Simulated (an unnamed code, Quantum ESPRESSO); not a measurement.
# Complex bands of CdF2, fluorite type, lattice constant set to 5.378 Å, part 3 of 4

How good a tunnel barrier is CdF2, fluorite type, lattice constant set to 5.378 Å?

Quantum ESPRESSO 7.5; plane-wave DFT, LDA, GBRV ultrasoft pseudopotentials; cross-check by the unnamed code with PAW datasets.

So far. Step 2 (Self-consistent run): The run needed 9 iterations to bring the estimated error under 1e-09 Ry.

## (4) Complex bands with pwcond.x

Level of this step: complex band structure by pwcond; plane-wave DFT, LDA, GBRV ultrasoft pseudopotentials (Quantum ESPRESSO).

Contents of cbs.w.in:

```
&inputcond
  outdir = './out'
  prefixl = 'scf'
  band_file = 'cbs.w'
  ikind = 0
  ewind = 1.0
  epsproj = 1e-05
  nz1 = 7
  energy0 = 9.9
  denergy = -0.3
/
4
  0.00000000 0.00000000 1.00000000
  0.50000000 0.00000000 1.00000000
  0.50000000 0.50000000 1.00000000
  0.25000000 0.00000000 1.00000000
41
```

Started as:

```console
$ OMP_NUM_THREADS=1 mpirun -n 2 pwcond.x -in cbs.w.in > cbs.w.out
```

Output:

```text
[banner, memory and clock lines left out]
Program PWCOND v.7.5 starts
[citation notice left out]

[...]
./out/scf.save/

[...]
negative rho (up, down):  3.989E-02 0.000E+00
     Reading collected, re-writing distributed wavefunctions

===== INPUT FILE containing the left lead =====

     GEOMETRY:

     lattice parameter (alat)  =       7.1863  a.u.
     the volume                =     524.8425 (a.u.)^3
     the cross section         =      51.6427 (a.u.)^2
     l of the unit cell        =       1.4142 (alat)
     number of atoms/cell      =            6
     number of atomic types    =            2

     crystal axes: (cart. coord. in units of alat)
               a(1) = (  1.0000  0.0000  0.0000 )
               a(2) = (  0.0000  1.0000  0.0000 )
               a(3) = (  0.0000  0.0000  1.4142 )

   Cartesian axes

     site n.     atom                  positions (alat units)
          1        Cd     tau(  1)=(  0.0000  0.0000  1.4142  )
          2        F      tau(  2)=(  0.5000  0.0000  0.3536  )
          3        F      tau(  3)=(  0.0000  0.5000  0.3536  )
          4        Cd     tau(  4)=(  0.5000  0.5000  0.7071  )
          5        F      tau(  5)=(  0.5000  0.0000  1.0607  )
          6        F      tau(  6)=(  0.0000  0.5000  1.0607  )

     nr1s                      =           30
     nr2s                      =           30
     nr3s                      =           45
     nr1sx                     =           30
     nr2sx                     =           30
     nr3sx                     =           45
     nr1                       =           36
     nr2                       =           36
     nr3                       =           45
     nr1x                      =           36
     nr2x                      =           36
     nr3x                      =           45

 _______________________________
  Radii of nonlocal spheres:

     type       ibeta     ang. mom.          radius (alat units)
       Cd         1         0                    0.3268
       Cd         2         0                    0.3268
       Cd         3         1                    0.3268
       Cd         4         1                    0.3268
       Cd         5         2                    0.3268
       Cd         6         2                    0.3268
       F          1         0                    0.1965
       F          2         0                    0.1965
       F          3         1                    0.1965
       F          4         1                    0.1965
----- General information -----

----- Complex band structure calculation -----

     nrx                       =           30
     nry                       =           30
     nz1                       =            7

     energy0               =         9.9E+00
     denergy               =        -3.0E-01
     nenergy               =         41
     ecut2d                =         4.0E+01
     ewind                 =         1.0E+00
     epsproj               =         1.0E-05

     number of k_|| points=    4
                       cryst. coord.
        k(    1) = (   0.0000000   0.0000000), wk =   0.2500000
        k(    2) = (   0.5000000   0.0000000), wk =   0.2500000
        k(    3) = (   0.5000000   0.5000000), wk =   0.2500000
        k(    4) = (   0.2500000   0.0000000), wk =   0.2500000
----- Information about left lead -----

     nocros                   =           18
     noins                    =           50
     norb                     =           86
     norbf                    =           86
     nrz                      =           45

      iorb      type   ibeta   ang. mom.   m       position (alat)
        1        1       1        0        1   taunew(   1)=(  0.0000  0.0000  0.0000)
        2        1       2        0        1   taunew(   2)=(  0.0000  0.0000  0.0000)
[...]
86        1       6        2        5   taunew(  86)=(  0.0000  0.0000  1.4142)
 ngper, shell number =          169          26
 ngper, n2d =          169          84
---  E-Ef =    9.9000000  k =    0.0000000   0.0000000
---  ie =          1  ik =          1
 Nchannels of the left tip =            1
 Right moving states:
   k1(2pi/a)   k2(2pi/a)   E-Ef (eV)
   0.4034740   0.0000000   9.9000000
 Left moving states:
   k1(2pi/a)   k2(2pi/a)   E-Ef (eV)
  -0.4034740   0.0000000   9.9000000

---  E-Ef =    9.6000000  k =    0.0000000   0.0000000
---  ie =          2  ik =          1
 Nchannels of the left tip =            1
 Right moving states:
   k1(2pi/a)   k2(2pi/a)   E-Ef (eV)
   0.2885948   0.0000000   9.6000000
 Left moving states:
   k1(2pi/a)   k2(2pi/a)   E-Ef (eV)
  -0.2885948   0.0000000   9.6000000
[... further energies and points left out ...]
---  E-Ef =   -1.8000000  k =    0.2500000   0.0000000
---  ie =         40  ik =          4
 Nchannels of the left tip =           21
 Right moving states:
   k1(2pi/a)   k2(2pi/a)   E-Ef (eV)
  -0.2892703  -0.0000000  -1.8000000
  -0.2892703  -0.0000000  -1.8000000
  -0.2892703  -0.0000000  -1.8000000
  -0.2892703  -0.0000000  -1.8000000
  -0.2892703  -0.0000000  -1.8000000
  -0.2892839   0.0000000  -1.8000000
  -0.2892990   0.0000000  -1.8000000
  -0.2893247  -0.0000000  -1.8000000
  -0.2893652   0.0000000  -1.8000000
  -0.2894355  -0.0000000  -1.8000000
  -0.2895226   0.0000000  -1.8000000
  -0.2898100   0.0000000  -1.8000000
  -0.2909288   0.0000000  -1.8000000
  -0.2959270   0.0000000  -1.8000000
  -0.2992896  -0.0000000  -1.8000000
  -0.3051239  -0.0000000  -1.8000000
  -0.3195779   0.0000000  -1.8000000
  -0.3273197   0.0000000  -1.8000000
  -0.4458280   0.0000000  -1.8000000
  -0.4467154   0.0000000  -1.8000000
  -0.4658793   0.0000000  -1.8000000
 Left moving states:
   k1(2pi/a)   k2(2pi/a)   E-Ef (eV)
   0.2892703   0.0000000  -1.8000000
   0.2892703   0.0000000  -1.8000000
   0.2892703   0.0000000  -1.8000000
   0.2892703   0.0000000  -1.8000000
   0.2892703   0.0000000  -1.8000000
   0.2892839  -0.0000000  -1.8000000
   0.2892990  -0.0000000  -1.8000000
   0.2893247  -0.0000000  -1.8000000
   0.2893652   0.0000000  -1.8000000
   0.2894355  -0.0000000  -1.8000000
   0.2895226   0.0000000  -1.8000000
   0.2898100  -0.0000000  -1.8000000
   0.2909288   0.0000000  -1.8000000
   0.2959270  -0.0000000  -1.8000000
   0.2992896   0.0000000  -1.8000000
   0.3051239   0.0000000  -1.8000000
   0.3195779  -0.0000000  -1.8000000
   0.3273197   0.0000000  -1.8000000
   0.4458280   0.0000000  -1.8000000
   0.4467154   0.0000000  -1.8000000
   0.4658793  -0.0000000  -1.8000000

---  E-Ef =   -2.1000000  k =    0.2500000   0.0000000
---  ie =         41  ik =          4
 Nchannels of the left tip =           22
 Right moving states:
   k1(2pi/a)   k2(2pi/a)   E-Ef (eV)
  -0.0883398  -0.0000000  -2.1000000
  -0.3310834  -0.0000000  -2.1000000
  -0.3310834  -0.0000000  -2.1000000
  -0.3310834  -0.0000000  -2.1000000
  -0.3310834  -0.0000000  -2.1000000
  -0.3310834  -0.0000000  -2.1000000
  -0.3310979   0.0000000  -2.1000000
  -0.3311139  -0.0000000  -2.1000000
  -0.3311412  -0.0000000  -2.1000000
  -0.3311843   0.0000000  -2.1000000
  -0.3312589  -0.0000000  -2.1000000
  -0.3313515   0.0000000  -2.1000000
  -0.3316569   0.0000000  -2.1000000
  -0.3328460   0.0000000  -2.1000000
  -0.3381611   0.0000000  -2.1000000
  -0.3417394  -0.0000000  -2.1000000
  -0.3479558  -0.0000000  -2.1000000
  -0.3633844   0.0000000  -2.1000000
  -0.3716889  -0.0000000  -2.1000000
   0.4175336  -0.0000000  -2.1000000
   0.4177038   0.0000000  -2.1000000
   0.4772775   0.0000000  -2.1000000
 Left moving states:
   k1(2pi/a)   k2(2pi/a)   E-Ef (eV)
   0.0883398  -0.0000000  -2.1000000
   0.3310834   0.0000000  -2.1000000
   0.3310834   0.0000000  -2.1000000
   0.3310834   0.0000000  -2.1000000
   0.3310834   0.0000000  -2.1000000
   0.3310834   0.0000000  -2.1000000
   0.3310979   0.0000000  -2.1000000
   0.3311139  -0.0000000  -2.1000000
   0.3311412   0.0000000  -2.1000000
   0.3311843  -0.0000000  -2.1000000
   0.3312589   0.0000000  -2.1000000
   0.3313515  -0.0000000  -2.1000000
   0.3316569   0.0000000  -2.1000000
   0.3328460   0.0000000  -2.1000000
   0.3381611  -0.0000000  -2.1000000
   0.3417394   0.0000000  -2.1000000
   0.3479558   0.0000000  -2.1000000
   0.3633844  -0.0000000  -2.1000000
   0.3716889  -0.0000000  -2.1000000
  -0.4175336   0.0000000  -2.1000000
  -0.4177038   0.0000000  -2.1000000
  -0.4772775  -0.0000000  -2.1000000

[...]
```

The run finished, but its numbers are not taken as the system's. The fault: channel counts that the second code doesn't bear out, a failure of the reduced basis or of the integration along z.

## (5) Complex bands with pwcond.x, with ikind = 1

Another try, with an input changed as a hurried user might.

Contents of cbs.bad.in:

```
&inputcond
  outdir = './out'
  prefixl = 'scf'
  tran_file = 'cbs.bad.dat'
  ikind = 1
  ewind = 4.0
  epsproj = 1e-05
  nz1 = 7
  energy0 = 9.9
  denergy = -0.3
/
4
  0.00000000 0.00000000 1.00000000
  0.50000000 0.00000000 1.00000000
  0.50000000 0.50000000 1.00000000
  0.25000000 0.00000000 1.00000000
41
```

Started as:

```console
$ OMP_NUM_THREADS=1 mpirun -n 2 pwcond.x -in cbs.bad.in > cbs.bad.out
```

Output:

```text
[banner, memory and clock lines left out]
Program PWCOND v.7.5 starts

          URL

     ./out/scf.save/

     IMPORTANT: XC functional enforced from input :
     Exchange-correlation= PZ
                           (   1   1   0   0   0   0   0)
     Any further DFT definition will be discarded
     Please, verify this is what you really want

     Check: negative core charge=   -0.000002

     negative rho (up, down):  3.989E-02 0.000E+00
     Reading collected, re-writing distributed wavefunctions

===== INPUT FILE containing the left lead =====

     GEOMETRY:

     lattice parameter (alat)  =       7.1863  a.u.
     the volume                =     524.8425 (a.u.)^3
     the cross section         =      51.6427 (a.u.)^2
     l of the unit cell        =       1.4142 (alat)
     number of atoms/cell      =            6
     number of atomic types    =            2

     crystal axes: (cart. coord. in units of alat)
               a(1) = (  1.0000  0.0000  0.0000 )
               a(2) = (  0.0000  1.0000  0.0000 )
               a(3) = (  0.0000  0.0000  1.4142 )

   Cartesian axes

     site n.     atom                  positions (alat units)
          1        Cd     tau(  1)=(  0.0000  0.0000  1.4142  )
          2        F      tau(  2)=(  0.5000  0.0000  0.3536  )
          3        F      tau(  3)=(  0.0000  0.5000  0.3536  )
          4        Cd     tau(  4)=(  0.5000  0.5000  0.7071  )
          5        F      tau(  5)=(  0.5000  0.0000  1.0607  )
          6        F      tau(  6)=(  0.0000  0.5000  1.0607  )

     nr1s                      =           30
     nr2s                      =           30
     nr3s                      =           45
     nr1sx                     =           30
     nr2sx                     =           30
     nr3sx                     =           45
     nr1                       =           36
     nr2                       =           36
     nr3                       =           45
     nr1x                      =           36
     nr2x                      =           36
     nr3x                      =           45

 _______________________________
  Radii of nonlocal spheres:

     type       ibeta     ang. mom.          radius (alat units)
       Cd         1         0                    0.3268
       Cd         2         0                    0.3268
       Cd         3         1                    0.3268
       Cd         4         1                    0.3268
       Cd         5         2                    0.3268
       Cd         6         2                    0.3268
       F          1         0                    0.1965
       F          2         0                    0.1965
       F          3         1                    0.1965
       F          4         1                    0.1965

 %%%%%%%%%%%%%%%%%%%%%%%%%%%%%%%%%%%%%%%%%%%%%%%%%%%%%%%%%%%%%%%%%%%%%%%%%%%%%%
     Error in routine do_cond (1):
     different cut-offs on left lead and scattering region
 %%%%%%%%%%%%%%%%%%%%%%%%%%%%%%%%%%%%%%%%%%%%%%%%%%%%%%%%%%%%%%%%%%%%%%%%%%%%%%

     stopping ...
[the rest left out]
```

The program refused the input before any cycle.

The fault put into the input: a transmission asked without a scattering region (inputcond.ikind = 1).

The message: “do_cond (1): different cut-offs on left lead and scattering region”. ikind = 1 needs a scattering region, which this input doesn't give; ikind = 0 solves the crystal alone.

[end of part 3 of 4]

[Logs are printed without paths, hosts, clocks, repeated set-up lines and the standing remarks that a program may print on its own settings, such as how far it seeks lower states.]

[Hosts, paths, dates, database ids (printed as entryN), source tags and the programs' standing remarks are cut or masked in the printed files.]

[Maps of the electrostatic potential energy from the unnamed code leave out the sawtooth potential of an applied field or a dipole correction, so their vacuum need not be flat; planar profiles and work functions include it.]
